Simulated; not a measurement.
# Ca on a SiC sheet in every 14 sites: bands and core levels, part 3 of 3

What would XPS and angle-resolved spectra of Ca on a SiC sheet in every 14 sites look like?

DFT, LDA, plane-wave PAW, default files, scalar-relativistic.

So far, gap on the k-mesh (eV): step 2 (the plain sheet) 2.48.

In doubt: the core-hole state may not be the lowest (step 5), which bears on core levels.

**5. Core holes**

XPS shifts tell sites apart. Each chosen atom gets a core hole in a self-consistent pass of its own.

Input file input.yaml:

```yaml
crystal:
  lattice:
    - [7.7375, 2.6803486247, 0.0]
    - [-6.19, 5.3606972494, 0.0]
    - [0.0, 0.0, 16.2262191308]
  atoms:
    - { symbol: Ca_h, position: [0.6343887795, 0.5265417235, 0.5451524586], spin: 0.3 }
    - { symbol: C, position: [0.4059277496, 0.4812890532, 0.4363762449], spin: 0.3 }
    - { symbol: C, position: [0.5400267343, 0.9088662482, 0.4383687316] }
    - { symbol: C_h, position: [0.6800020576, 0.3434771184, 0.4364886391], spin: 0.3 }
    - { symbol: C, position: [0.1112412862, 0.6212482036, 0.4385198715] }
    - { symbol: C, position: [0.8177087541, 0.7553483387, 0.4365253681], spin: 0.3 }
    - { symbol: Si_h, position: [0.2083164999, 0.2440290355, 0.4392352675] }
    - { symbol: Si, position: [0.0604089141, 0.8109072822, 0.4374833716] }
    - { symbol: Si, position: [0.3503230418, 0.6684214755, 0.4373676979] }
    - { symbol: Si, position: [0.9171886559, 0.3830680267, 0.4392306447] }
    - { symbol: Si_h, position: [0.6346437981, 0.5267205161, 0.3799534978], spin: 0.3 }
    - { symbol: C, position: [0.2524117271, 0.0499880401, 0.4384733034] }
    - { symbol: Si, position: [0.4928717689, 0.1007952915, 0.4374270693] }
    - { symbol: C_h, position: [0.9679535509, 0.1934013388, 0.4433734923] }
    - { symbol: Si_h, position: [0.7781600351, 0.9530123279, 0.4392194208] }
magnetization:
  spin_polarized: true
kpoints:
  mp_grid: { grid: [6, 6, 1] }
scf:
  occupations: { method: fermi_dirac, width: 0.03 }
  n_extra_bands: 13
hamiltonian:
  xc: lda
  pseudopotentials: { kind: paw }
output:
  forces: true
  write_potential: true
  volumetric_format: []
  core_levels:
    shells: { Si_h: "2p", C_h: "1s", Ca_h: "2p" }
    counted_from: conduction_bottom
efield:
  axis: 3
  dipole_correction: true
```

Launch:

```bash
dft run input.yaml --threads 8 --pin off --max-ram 12288MiB --backend cpu --events-out ev --progress --plain --runs-dir out
```

It took 16 min on 8 threads of Arm Neoverse N1, shared host; peak memory 3.3 GiB; 2.1 h of CPU time.

Levels are total-energy differences with one electron taken from the core. The electron stays in the lowest empty state, so these are excitation energies, not binding energies. The hole's nearest image is 8.2 Å away.

```
atom                region  shell  level (eV)  shift (eV)  potential at nucleus, shift (V)     j lines (eV)                    doubts
 Ca1  outermost added atom     2p      345.31           -                            +0.00  347.70 / 344.12  stability check not made
  C4        2.5 Å from Ca1     1s      279.61       -0.19                            -0.05                -  stability check not made
 Si7        3.5 Å from Ca1     2p      100.43       -0.00                            -0.00  100.83 / 100.22  stability check not made
Si11        2.7 Å from Ca1     2p       99.82       -0.61                            -0.75   100.22 / 99.61  stability check not made
 C14        5.0 Å from Ca1     1s      279.80       +0.00                            +0.00                -                         -
Si15        3.5 Å from Ca1     2p      100.43       +0.00                            +0.00  100.84 / 100.22  stability check not made
```

Levels of p, d and f shells are means over their two j lines, weighted by degeneracy; the splitting comes from the atom's own solve. Shifts count from the last listed atom of each element. With the electron kept in the cell, its attraction to the hole differs by site and enters these shifts. A higher potential at the nucleus binds core electrons more tightly, so that column is a rough initial-state shift.

The C 1s lines of the listed atoms alone (other atoms of the cell aren't counted), as Gaussians 0.8 eV wide, no depth weighting. Table of intensity by C 1s level; read off at these points:

C 1s level (eV), intensity (%) and a bar:
```
    278.2          0 
    278.3          0 
    278.4          0 
    278.5          0 
    278.6          1 
    278.7          2 #
    278.8          4 #
    278.9          8 ##
    279.0         14 ####
    279.1         23 #######
    279.2         36 ###########
    279.3         52 ################
    279.4         69 #####################
    279.5         85 #########################
    279.6         96 #############################
    279.7        100 ##############################
    279.8         96 #############################
    279.9         86 ##########################
    280.0         70 #####################
    280.1         53 ################
    280.2         37 ###########
    280.3         24 #######
    280.4         14 ####
    280.5          8 ##
    280.6          4 #
    280.7          2 #
    280.8          1 
    280.9          0 
    281.0          0 
    281.1          0 
    281.2          0
```

The Si 2p lines of the listed atoms alone (other atoms of the cell aren't counted), as Gaussians 0.3 eV wide, no depth weighting. The intensity by Si 2p level; read off at these points:

```
Si 2p level (eV)  intensity (%)
           99.00         4.1e-4
           99.10         0.0126
           99.20          0.220
           99.30           2.02
           99.40           10.1
           99.50           27.2
           99.60           39.8
           99.61           40.0
           99.70           31.6
           99.80           13.9
           99.90           7.19
          100.00           22.1
          100.10           62.9
          100.20           98.5
          100.21           99.5
          100.30           83.4
          100.40           38.4
          100.50           10.7
          100.60           8.63
          100.70           23.0
          100.80           38.6
          100.83           40.0
          100.90           35.1
          101.00           17.3
          101.10           4.61
          101.20          0.668
          101.30         0.0525
          101.40        0.00216
```

The starting moments have collapsed: the run ends non-magnetic.

**6. Without the dipole correction**

Leaving out the dipole correction shows the spurious field between unlike faces.

Input file input.yaml:

```yaml
crystal:
  lattice:
    - [7.7375, 2.6803486247, 0.0]
    - [-6.19, 5.3606972494, 0.0]
    - [0.0, 0.0, 16.2262191308]
  atoms:
    - { symbol: Ca, position: [0.6343887795, 0.5265417235, 0.5451524586], spin: 0.3 }
    - { symbol: C, position: [0.4059277496, 0.4812890532, 0.4363762449], spin: 0.3 }
    - { symbol: C, position: [0.5400267343, 0.9088662482, 0.4383687316] }
    - { symbol: C, position: [0.6800020576, 0.3434771184, 0.4364886391], spin: 0.3 }
    - { symbol: C, position: [0.1112412862, 0.6212482036, 0.4385198715] }
    - { symbol: C, position: [0.8177087541, 0.7553483387, 0.4365253681], spin: 0.3 }
    - { symbol: Si, position: [0.2083164999, 0.2440290355, 0.4392352675] }
    - { symbol: Si, position: [0.0604089141, 0.8109072822, 0.4374833716] }
    - { symbol: Si, position: [0.3503230418, 0.6684214755, 0.4373676979] }
    - { symbol: Si, position: [0.9171886559, 0.3830680267, 0.4392306447] }
    - { symbol: Si, position: [0.6346437981, 0.5267205161, 0.3799534978], spin: 0.3 }
    - { symbol: C, position: [0.2524117271, 0.0499880401, 0.4384733034] }
    - { symbol: Si, position: [0.4928717689, 0.1007952915, 0.4374270693] }
    - { symbol: C, position: [0.9679535509, 0.1934013388, 0.4433734923] }
    - { symbol: Si, position: [0.7781600351, 0.9530123279, 0.4392194208] }
magnetization:
  spin_polarized: true
kpoints:
  mp_grid: { grid: [6, 6, 1] }
scf:
  occupations: { method: fermi_dirac, width: 0.03 }
  n_extra_bands: 20
hamiltonian:
  xc: lda
  pseudopotentials: { kind: paw }
output:
  forces: true
  write_potential: true
  volumetric_format: []
  dos:
    projected: true
    de: 0.05
    e_range: [-30, 12]
    method: { smearing: { sigma: 0.15, scheme: gaussian } }
```

The job ended after 1.9 min (8 threads; peak memory 3.1 GiB).

Residual by cycle:

cycle, log10 residual and a bar from the least value:
```
        1        1.8 ##############################
        2        0.9 ############################
        4       -1.0 #######################
        5       -1.5 ######################
        7       -3.8 #################
        8       -4.2 ################
       10       -4.5 ###############
       11       -5.6 ############
       13       -7.3 ########
       14       -8.5 ######
       16      -10.1 ##
       17      -10.9
```

The run finished; it serves as a test, and its numbers are not taken as the result.

**7. Other settings: basis.ecutwfc = "51.4 Ry" and scf.algorithm = "direct_min"**

This step: DFT, LDA, plane-wave PAW, default files, scalar-relativistic; changed: basis.ecutwfc = "51.4 Ry", scf.algorithm = "direct_min".

Some settings are changed to see whether the read-outs move.

Edit input.yaml of step 6 so:

```diff
@@ -28,2 +28,3 @@
   n_extra_bands: 20
+  algorithm: direct_min
 hamiltonian:
@@ -40 +41,6 @@
     method: { smearing: { sigma: 0.15, scheme: gaussian } }
+efield:
+  axis: 3
+  dipole_correction: true
+basis:
+  ecutwfc: "51.4 Ry"
```

It took 9.3 min on 8 threads; peak memory 9 GiB.

This step gave:

| Property | Result |
| --- | --- |
| free energy | -7728.5471 eV |
| Fermi energy | -0.6868 eV |
| gap on the k-mesh | 0.9787 eV |

Simulated valence spectra by photon energy, shown to 13 eV, since a deeper line would dwarf them at some energies; the 100 % can be that line's tail at the edge; this run's widths, added to any smearing of the DOS itself: Gaussian 0.3 eV, Lorentzian 0.05 eV plus 0.03 an eV of depth. The intensity by binding energy, zero at the valence-band maximum; values in % of the maximum within 13 eV:

```
binding energy (eV)  21.2 eV  60 eV  900 eV  1486.7 eV  5950 eV
               -1.0    0.603  0.739   0.654      0.638    0.588
               -0.5     1.15   1.77    1.56       1.64     1.84
                0.0     17.4   38.3    37.2       41.1     52.1
                0.5     3.68   6.25    5.35       5.74     6.87
                1.0     5.90   5.95    1.70       1.49     1.20
                1.5     47.5   46.4    7.74       5.93     3.64
                2.0     97.2   97.4    20.6       16.2     10.1
                2.5     76.7   72.7    19.6       15.6     9.62
                3.0     90.3   82.9    26.3       21.2     12.9
                3.5     89.6   81.9    30.2       24.8     16.0
                4.0     94.9   88.0    38.6       33.2     24.3
                4.5     68.7   66.4    34.1       30.4     24.2
                5.0     52.2   51.2    33.0       32.0     29.9
                5.5     35.0   34.7    26.0       26.1     25.8
                6.0     34.5   34.9    29.3       30.1     30.9
                6.5     28.8   30.2    29.5       31.0     33.1
                7.0     23.4   25.7    31.0       34.0     38.9
                7.5     26.6   29.3    39.5       44.5     53.1
                8.0     39.0   41.7    62.4       72.6     91.5
                8.5     36.1   37.7    56.9       66.9     86.0
                9.0     11.0   12.2    18.3       21.1     26.1
                9.5     2.72   4.23    7.18       7.72     8.32
               10.0     1.52   4.04    7.52       7.70     7.33
               10.5     1.71   7.88    14.9       14.8     12.7
               11.0     4.44   28.8    53.5       52.3     43.0
               11.5        -   50.9    98.0       97.6     84.8
               12.0        -   42.0    86.7       88.5     82.1
               12.5        -   34.0    76.3       79.5     78.0
```

Maxima picked by a test of local sharpness, so broad peaks and shoulders can be missing; peaks within 0.45 eV of a curve's cut are left out. Valence peaks, by row:

```
photon energy (eV)  binding energy (eV)  height (% of the maximum within 13 eV)  main shell  its share (%)
              21.2                8.176                                   40.96        C 2p          91.18
              21.2                5.826                                   38.18        C 2p          91.64
              21.2                3.876                                   99.19        C 2p          94.33
              21.2                3.076                                   91.26        C 2p          94.11
              21.2                2.076                                     100        C 2p          91.26
              21.2              0.07636                                   20.03        C 2p          57.15
                60                22.43                                   39.76       Ca 3p          98.11
                60                11.58                                   51.66        C 2s           71.4
                60                8.126                                   43.32        C 2p          59.28
                60                5.826                                   38.52        C 2p          62.86
                60                3.876                                   91.19        C 2p           70.7
                60                3.076                                   83.81        C 2p          70.62
                60                2.076                                     100        C 2p          62.88
                60              0.07636                                   43.99      Ca 3d*          54.04
               900                22.43                                   546.4       Ca 3p          99.82
               900                11.58                                     100        C 2s          68.12
               900                8.176                                   66.42       Si 3s          78.87
               900                6.676                                   30.27       Si 3s           52.7
               900                5.826                                    31.6       Si 3s          44.74
               900                3.976                                    38.8       Si 3p          51.49
               900                2.126                                   21.61       Si 3p          46.76
               900              0.07636                                   42.67       Si 3s          33.78
              1487                22.43                                   450.6       Ca 3p          99.78
              1487                11.63                                     100        C 2s          64.69
              1487                8.176                                   77.99       Si 3s          84.93
              1487                5.826                                   32.28       Si 3s          55.43
              1487                4.976                                   32.17       Si 3s           47.8
              1487                4.026                                   33.41       Si 3p           42.9
              1487                2.126                                   17.04       Si 3p          43.32
              1487              0.07636                                   47.18       Si 3s          40.24
              5950                22.43                                   163.7       Ca 3p           99.4
              5950                13.88                                    82.1       Si 3s          70.43
              5950                11.63                                   88.31        C 2s          53.62
              5950                8.226                                     100       Si 3s          93.64
              5950                5.826                                   32.89       Si 3s          76.68
              5950                5.026                                    30.1       Si 3s          73.16
              5950                4.076                                   24.73       Si 3s          61.48
              5950                2.076                                    10.5       Si 3s          56.69
              5950              0.07636                                   59.66       Si 3s          48.05
```

Spectra as before, but with a recipe of its own (widths, and in some runs the light), which changes peak heights and what is resolved: Gaussian 0.3 eV, Lorentzian 0.05 eV plus 0.03 times the binding energy, linear light, analyser at 0°, emission 75° from the normal, Fermi edge at 300 K; some photon energies differ too.

Side by side:

```
                             quantity  this run  base run  difference
ionisation potential, upper face (eV)    2.5825    2.5826     -1.0e-4
               gap on the k-mesh (eV)   0.97874   0.97890     -1.6e-4
```

The ionisation potential, upper vacuum level less the lowest empty level (Kohn–Sham affinity) and gap on the k-mesh move by 0.00 eV at most against the base run, so this change doesn't matter for them.

**8. Results**

* ionisation potential: 2.58 eV (upper face; lower face 4.76 eV)
* electron affinity (Kohn–Sham): 1.60 eV (slab's lowest empty level against the upper vacuum)
* C core shifts among the listed atoms, from the last listed one: -0.19 to +0.00 eV
* Si core shifts among the listed atoms, from the last listed one: -0.61 to +0.00 eV

**Reading.** The valence top of Ca on a SiC sheet in every 14 sites lies 2.58 eV (upper face; lower face 4.76 eV) below the vacuum and the lowest empty level 1.60 eV below the vacuum of the upper face. Core shifts: C -0.19 to +0.00 eV; Si -0.61 to +0.00 eV. Among the sites run, the most bound C 1s level is that of C14 (5.0 Å from Ca1), bonded to 3 Si; the least bound, 0.19 eV shallower, that of C4 (2.5 Å from Ca1), bonded to 3 Si and 1 Ca. That is the order that electronegative neighbours give as a rule, though screening of the hole enters too. Among the sites run, the most bound Si 2p level is that of Si15 (3.5 Å from Ca1), tied with Si7, bonded to 3 C; the least bound, 0.61 eV shallower, that of Si11 (2.7 Å from Ca1), bonded to 3 C and 1 Ca. That is the order that electronegative neighbours give as a rule, though screening of the hole enters too. These are excitation energies with the electron kept in the cell, so its attraction to the hole, which differs by site, enters the order. At 21.2 eV the valence spectrum has its highest listed peaks within 10.8 eV at 2.1 eV (C 2p), 3.0 eV (C 2p), 3.9 eV (C 2p), 5.8 eV (C 2p) and 8.2 eV (C 2p). At 1486.7 eV the valence spectrum has its highest listed peaks within 13 eV at 0.1 eV (mixed, Si 3s leading), 4.0 eV (Si 3p), 5.8 eV (mixed, Si 3s leading), 8.2 eV (Si 3s) and 11.6 eV (C 2s), and the deeper Ca 3p line at 22.4 eV is higher still (without the spin–orbit splitting that a measurement shows). The shell named is the one with most of the intensity, cross sections included, not always the one with most states there. In the main run, from 1486.7 eV towards hard X-rays the Si 3s share grows by 24 points, as its cross section falls more slowly with photon energy than those of the shells it gains on. The program warns of density or levels in the vacuum in some of these runs, so vacuum levels and energy differences can be a little off. The affinity uses the Kohn–Sham gap, which is too small, so the true affinity is lower and the true ionisation potential usually higher.

[Logs are printed without paths, hosts, clocks, repeated set-up lines and the standing remarks that a program may print on its own settings, such as how far it seeks lower states.]

[Hosts, paths, dates, database ids (printed as entryN), source tags and the programs' standing remarks are cut or masked in the printed files.]

[Maps of the electrostatic potential energy from the program leave out the sawtooth potential of an applied field or a dipole correction, so their vacuum need not be flat; work functions include it.]
